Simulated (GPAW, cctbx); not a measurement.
# Reading charge transfer from structure factors

YRh, Pm-3m (no. 221), a = 3.4355 Å, b = 3.4355 Å, c = 3.4355 Å, α = 90.00°, β = 90.00°, γ = 90.00°.

| atom | mult. | x | y | z |
| --- | --- | --- | --- | --- |
| Rh1 | 1 | 1/2 | 1/2 | 1/2 |
| Y1 | 1 | 0 | 0 | 0 |

The structure was built from the caesium chloride structure type, with a starting volume within about 10 % of a database entry's, and then relaxed; it need not be the stable form.

Absolute values of the static structure factors of the conventional cell from DFT (PBE, GPAW) against free spherical atoms, in electrons:

| hkl | d (Å) | free atoms | crystal |
| --- | --- | --- | --- |
| 010 | 3.436 | 6.11 | 6.17 |
| 011 | 2.429 | 66.06 | 65.89 |
| 111 | 1.984 | 4.71 | 4.51 |
| 020 | 1.718 | 57.95 | 57.79 |
| 021 | 1.536 | 3.92 | 3.85 |
| 121 | 1.403 | 52.59 | 52.61 |
| 022 | 1.215 | 48.71 | 48.74 |
| 030 | 1.145 | 3.10 | 3.06 |
| 122 | 1.145 | 3.10 | 3.15 |
| 031 | 1.086 | 45.75 | 45.69 |

**Question.** Which way does charge move, and which reflections show it best?

Project each element's phase sum on the total phase. At low angle |F| should rise if density moves to atoms that scatter in phase and fall if it moves to atoms that scatter against it.

| hkl | Rh in phase | Y in phase | change (e) | (%) |
| --- | --- | --- | --- | --- |
| 010 | +1.0 | -1.0 | +0.06 | +1.0 |
| 011 | +1.0 | +1.0 | -0.17 | -0.3 |
| 111 | +1.0 | -1.0 | -0.20 | -4.2 |
| 020 | +1.0 | +1.0 | -0.16 | -0.3 |
| 021 | +1.0 | -1.0 | -0.07 | -1.7 |
| 121 | +1.0 | +1.0 | +0.02 | 0.0 |
| 022 | +1.0 | +1.0 | +0.03 | +0.1 |
| 030 | +1.0 | -1.0 | -0.04 | -1.4 |

Low-angle reflections that set elements apart and change by more than 0.05 e: 010 and 111. The real-space density gives Voronoi charges Rh -0.19, Y +0.19 e. The signs that these charges predict hold for 010 and fail for 111, so the simple rule can't give the direction here. The reflections see the density near the nuclei and the atoms' change of size and shape; Voronoi cells count what crosses the midplanes.

Run times and hardware (YRh), all on 1 thread of Intel Xeon at 2.80GHz (Skylake/Cascade Lake), shared host:

| program | run | level | atoms | k-mesh | cutoff | wall time |
| --- | --- | --- | --- | --- | --- | --- |
| GPAW | relaxation | PBE | 2 | 6×6×6 | 570 eV | 39 s |
| GPAW | SCF and density | PBE | 2 | 7×7×7 | 450 eV | 14 s |
| cctbx | structure factors | – | – | – | – | 0.32 s |

Each time is that of one step. Some steps read the files of earlier runs, which need not all be listed here.
